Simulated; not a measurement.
# Simulated STM of Ag(100)-(2x1) missing row, part 3 of 3

What would an STM show on Ag(100)-(2x1) missing row at several biases?

Plane-wave DFT, PBEsol, built-in PAW (the session's first sound run).

So far, work function, upper face (eV): step 2 (relaxing the slab) 4.19; step 3 (band densities for the images) 4.20.

## (4) The same run with other settings

Level of this step: plane-wave DFT, PBEsol, built-in PAW; Tersoff-Hamann images.

A run with a changed input: it repeats the earlier run that gave the images with kpoints.mp_grid.grid from [10, 20, 1] to [3, 5, 1]; its output block differs too.

The input, input.yaml:

```yaml
crystal:
  lattice:
    - [5.7841334701, 0.0, 0.0]
    - [0.0, 2.8920667351, 0.0]
    - [0.0, 0.0, 23.135]
  atoms:
    - { symbol: Ag, position: [0.25, 0.5, 0.3674086881] }
    - { symbol: Ag, position: [0.75, 0.5, 0.3674086881] }
    - { symbol: Ag, position: [0.0, 0.0, 0.455802896] }
    - { symbol: Ag, position: [0.5, 0.0, 0.455802896] }
    - { symbol: Ag, position: [0.2571070238, 0.5, 0.5420674355] }
    - { symbol: Ag, position: [0.7428929762, 0.5, 0.5420674355] }
    - { symbol: Ag, position: [0.0, 0.0, 0.6211878658] }
kpoints:
  mp_grid: { grid: [3, 5, 1] }
hamiltonian:
  xc: pbesol
scf:
  occupations: { method: fermi_dirac, width: 0.05 }
  convergence: { dr2_threshold: 1.0e-09 }
  n_extra_bands: 17
efield:
  axis: 3
  dipole_correction: true
  ramp_position: 0.97
  ramp_width: 0.06
output:
  band_densities: [{ e_range: [-1.0, 0] }, { e_range: [0, 1.0] }]
  write_potential: true
  write_density: true
  volumetric_format: npy
```

Started as:

```
> dft run input.yaml --threads 4 --pin off --max-ram 6144MiB --backend cpu --events-out ev --progress --plain --runs-dir out
```

Numbers of over 12 decimals in the logs are rounded to 6 here.

Output:

```text
[...]
Crystal: 7 atoms, lattice volume = 387.005 Å³
Basis set: ecut = 420 eV, 7567 PW (Γ)
Bands: 84, of which v1, the nominal top of the filled ones, is band 67 counted from 1 (66 counted from 0)
Symmetry: 4 space group operations
[...]
k-points: 6 of 15
[...]
SCF iter   1: F=—  HF=-52653.155186 eV  |F-HF|=—  |Δ(HF+E_count)|=         —  Δρ=4.98e-3  dr2=9.85e-2  ethr=1.77e-3  p=0.011 e·Å  D=5.18e-3 V/Å  ΔV_dip=-0.12 eV  dr2_dipole=1.37e-3  V_vac-E_F(+/−)=4.35/4.47 eV  ⟨swp⟩=7.2  Hψ=2136  notcnv=0  defer=27
[...]
SCF iter  13: F=-52653.133036 eV  HF=-52653.133036 eV  |F-HF|=8.37e-10  |Δ(HF+E_count)|=  8.51e-10  Δρ=3.35e-7  dr2=5.32e-10  ethr=1.00e-12  p=0.013 e·Å  D=5.87e-3 V/Å  ΔV_dip=-0.14 eV  dr2_dipole=2.96e-11  V_vac-E_F(+/−)=4.24/4.38 eV  ⟨swp⟩=15.0  Hψ=2127  notcnv=0
SCF 1 converged in 13 iterations: F = -52653.133036 eV  dr2 = 5.32e-10
[...]
SCF converged after 13 iterations
Free energy (F): -52653.133036 eV
[...]
Internal energy: -52653.094376 eV  (E = F + TS)
E sigma→0 (E₀):  -52653.113706 eV
Entropy (-TS):   -0.038660 eV (-5.523 meV/atom)
Fermi energy:    2.289188 eV
Dipole field:    D = 0.005863 V/Å  (p = 0.012539 e·Å, saw-weighted, corrected)
Work function:   Φ+ = 4.2445 eV   Φ− = 4.3801 eV
[...]
--- Band table (eV; the first three rows and the last of 6) ---
  k-point 0: bands = [... 63 lower, -0.3567, -0.3122, 0.2706, 1.9413, 2.2235, 2.5467, 2.8358, 3.9140, ... 13 higher]
  k-point 1: bands = [... 63 lower, -0.4732, -0.3524, 1.3410, 2.8317, 2.9882, 3.7251, 4.2126, 4.8163, ... 13 higher]
  k-point 2: bands = [... 63 lower, 0.3190, 1.2160, 3.2295, 4.3136, 4.4820, 4.6973, 5.7558, 6.5257, ... 13 higher]
  k-point 5: bands = [... 63 lower, 0.7588, 1.8831, 2.2693, 3.7012, 4.4922, 4.9699, 6.0109, 6.1825, ... 13 higher]
--- Band densities, each state counted as filled ---
  window                                       electrons  max residual (eV)  cut levels
  e_range: [-1, 0]                              2.400000             3.8e-6           0
  e_range: [0, 1]                               1.866667             7.7e-5           0
```

Elapsed: 6.8 s, on 4 threads of Arm Neoverse V2, shared host; peak memory 0.9 GiB; 26 s of CPU time.

```
                                    quantity  this run  earlier run  difference
              work function, upper face (eV)     4.244        4.199       0.045
              work function, lower face (eV)     4.380        4.334       0.047
               dipole along the normal (e·Å)   0.01254      0.01241      1.3e-4
                decay constant at -1 V (Å⁻¹)     1.218        1.188       0.030
corrugation at -1 V, setpoint from 3.5 Å (Å)    0.8937       0.8949     -0.0012
                decay constant at +1 V (Å⁻¹)     1.039        1.004       0.035
corrugation at +1 V, setpoint from 3.5 Å (Å)    0.9212       0.9171      0.0041
```

What moves beyond 0.01 in its unit (for the dipole 0.5 % and 5e-5 e·Å, for corrugations under 0.1 Å a tenth of their size): work function, lower face (+0.0466 eV), work function, upper face (+0.0452 eV), decay constant at +1 V (+0.0352 Å⁻¹), decay constant at -1 V (+0.0297 Å⁻¹) and dipole along the normal (+0.000133 e·Å).

The change shows in the results, which are not taken further.

## (5) A changed input: scf.eigensolver.kind = "davidson"

Another changed input: it repeats the earlier run that gave the images with scf.eigensolver.kind to davidson; its output block differs too.

Changes to input.yaml since step 4:

```diff
@@ -14,3 +14,3 @@
 kpoints:
-  mp_grid: { grid: [3, 5, 1] }
+  mp_grid: { grid: [10, 20, 1] }
 hamiltonian:
@@ -21,2 +21,3 @@
   n_extra_bands: 17
+  eigensolver: { kind: davidson }
 efield:
```

Output:

```text
[...]
Crystal: 7 atoms, lattice volume = 387.005 Å³
Basis set: ecut = 420 eV, 7567 PW (Γ)
Bands: 84, of which v1, the nominal top of the filled ones, is band 67 counted from 1 (66 counted from 0)
Symmetry: 4 space group operations
[...]
k-points: 66 of 200
[...]
SCF iter   1: F=—  HF=-52653.174840 eV  |F-HF|=—  |Δ(HF+E_count)|=         —  Δρ=5.24e-3  dr2=1.02e-1  ethr=1.77e-3  p=0.011 e·Å  D=5.18e-3 V/Å  ΔV_dip=-0.12 eV  dr2_dipole=7.52e-5  V_vac-E_F(+/−)=4.25/4.37 eV  ⟨swp⟩=13.3  Hψ=29277  notcnv=0  reapply=30
[...]
SCF iter   9: F=-52653.147847 eV  HF=-52653.147847 eV  |F-HF|=4.15e-10  |Δ(HF+E_count)|=   7.06e-9  Δρ=4.30e-7  dr2=6.93e-10  ethr=8.70e-12  p=0.012 e·Å  D=5.80e-3 V/Å  ΔV_dip=-0.13 eV  dr2_dipole=6.32e-13  V_vac-E_F(+/−)=4.20/4.33 eV  ⟨swp⟩=3.0  Hψ=12298  notcnv=0  defer=1
SCF 1 converged in 9 iterations: F = -52653.147847 eV  dr2 = 6.93e-10
[...]
SCF converged after 9 iterations
Free energy (F): -52653.147847 eV
[...]
Internal energy: -52653.131677 eV  (E = F + TS)
E sigma→0 (E₀):  -52653.139762 eV
Entropy (-TS):   -0.016170 eV (-2.310 meV/atom)
Fermi energy:    2.355620 eV
Dipole field:    D = 0.005798 V/Å  (p = 0.012400 e·Å, saw-weighted, corrected)
Work function:   Φ+ = 4.1993 eV   Φ− = 4.3335 eV
[...]
--- Band table (eV; the first three rows and the last of 66) ---
  k-point 0: bands = [... 63 lower, -0.4192, -0.3715, 0.2324, 1.9159, 2.1967, 2.5324, 2.8074, 3.8636, ... 13 higher]
  k-point 1: bands = [... 63 lower, -0.4727, -0.4274, 0.3527, 1.9881, 2.2540, 2.6328, 2.9007, 3.9315, ... 13 higher]
  k-point 2: bands = [... 63 lower, -0.5164, -0.4087, 0.6113, 2.1846, 2.4136, 2.9010, 3.1768, 4.1249, ... 13 higher]
  k-point 65: bands = [... 63 lower, 3.0072, 3.1951, 3.1959, 3.2714, 4.2324, 4.5256, 4.6779, 5.6426, ... 13 higher]
--- Band densities, each state counted as filled ---
  window                                       electrons  max residual (eV)  cut levels
  e_range: [-1, 0]                              1.870000             6.0e-6           0
  e_range: [0, 1]                               2.200000             2.5e-4           0
```

Elapsed: 89 s, on 4 threads; peak memory 2.1 GiB.

This step gave:

* work function, lower face: 4.333 eV
* dipole along the normal: 0.01240 e·Å
* step between the vacuum levels: -0.1341 eV

Tip height over the top atom over a1 and a2. Constant current at the density 3.992e-05 e/Å^3, sample bias -1 V.

Ten even steps from '0' (2.87 Å) to '9' (3.76 Å):
```
99987653200023567899
99987653200023567899
99987653200023567899
99987653200023567899
99987653200023567899
99987653100013567899
99987653100013567899
99987653100013567899
99987653100013567899
99987653100013567899
99987653100013567899
99987653100013567899
99987653100013567899
99987653100013567899
99987653200023567899
99987653200023567899
99987653200023567899
99987653200023567899
99987653200023567899
99987653200023567899
```
Columns: a1 from 0 to 0.95; rows upwards: a2 from 0 to 0.95.

Tip height over the top atom over a1 and a2. Constant current at the density 1.245e-04 e/Å^3, sample bias +1 V.

Ten even steps from '_' (2.85 Å) to '@' (3.77 Å):
```
@@@@@@%%##**++--::______::--++**##%%@@@@
@@@@@@%%##**++--::______::--++**##%%@@@@
@@@@@@%%##**++--::______::--++**##%%@@@@
@@@@@@%%##**++--::______::--++**##%%@@@@
@@@@@@%%##**++--::______::--++**##%%@@@@
@@@@@@%%##**++--..______..--++**##%%@@@@
@@@@@@%%##**++--..______..--++**##%%@@@@
@@@@@@%%##**++--..______..--++**##%%@@@@
@@@@@@%%##**++--..______..--++**##%%@@@@
@@@@@@%%##**++--..______..--++**##%%@@@@
@@@@@@%%##**++--..______..--++**##%%@@@@
@@@@@@%%##**++--..______..--++**##%%@@@@
@@@@@@%%##**++--..______..--++**##%%@@@@
@@@@@@%%##**++--..______..--++**##%%@@@@
@@@@@@%%##**++--::______::--++**##%%@@@@
@@@@@@%%##**++--::______::--++**##%%@@@@
@@@@@@%%##**++--::______::--++**##%%@@@@
@@@@@@%%##**++--::______::--++**##%%@@@@
@@@@@@%%##**++--::______::--++**##%%@@@@
@@@@@@%%##**++--::______::--++**##%%@@@@
```
Columns: a1 from 0 to 0.95; rows upwards: a2 from 0 to 0.95.

```
                                    quantity  this run  earlier run  difference
              work function, upper face (eV)     4.199        4.199      4.0e-5
              work function, lower face (eV)     4.333        4.334     -3.0e-5
               dipole along the normal (e·Å)   0.01240      0.01241     -6.5e-6
                decay constant at -1 V (Å⁻¹)     1.188        1.188     -1.7e-6
corrugation at -1 V, setpoint from 3.5 Å (Å)    0.8949       0.8949      7.3e-7
                decay constant at +1 V (Å⁻¹)     1.004        1.004      4.9e-6
corrugation at +1 V, setpoint from 3.5 Å (Å)    0.9171       0.9171     -8.8e-6
```

Nothing in the table moves by 0.01 in its unit (for the dipole 0.5 % and 5e-5 e·Å).

## (6) Summary of results

```yaml
work_function: 4.20 eV
filled_states_sample_bias_minus_0p3_v_setpoint_the_mean_density_at_3p5_a: corrugation 0.74 Å, highest over Ag
filled_states_sample_bias_minus_1_v_setpoint_the_mean_density_at_3p5_a: corrugation 0.89 Å, highest over Ag
filled_states_sample_bias_minus_2_v_setpoint_the_mean_density_at_3p5_a: corrugation 0.88 Å, highest over Ag
empty_states_sample_bias_plus_0p3_v_setpoint_the_mean_density_at_3p5_a: corrugation 0.83 Å, highest over Ag
empty_states_sample_bias_plus_1_v_setpoint_the_mean_density_at_3p5_a: corrugation 0.92 Å, highest over Ag
empty_states_sample_bias_plus_2_v_setpoint_the_mean_density_at_3p5_a: corrugation 0.95 Å, highest over Ag
```

In words: The bright spots lie over Ag in the filled states and over Ag in the empty states, with corrugations from 0.74 to 0.95 Å. Between 3 and 5 Å the density falls as exp(−2κz) with κ from 0.94 to 1.21 Å⁻¹, so the current drops by a factor of 6.6 to 11 per ångström. The Tersoff-Hamann model takes an s-wave tip and leaves out forces between tip and sample. The in-plane cell was held at the value typed in, not relaxed. Spin-orbit coupling is left out, which matters for the bands of elements this heavy.

[Logs are printed without paths, hosts, clocks, repeated set-up lines and the standing remarks that a program may print on its own settings, such as how far it seeks lower states.]

[Hosts, paths, dates, database ids (printed as entryN), source tags and the programs' standing remarks are cut or masked in the printed files.]
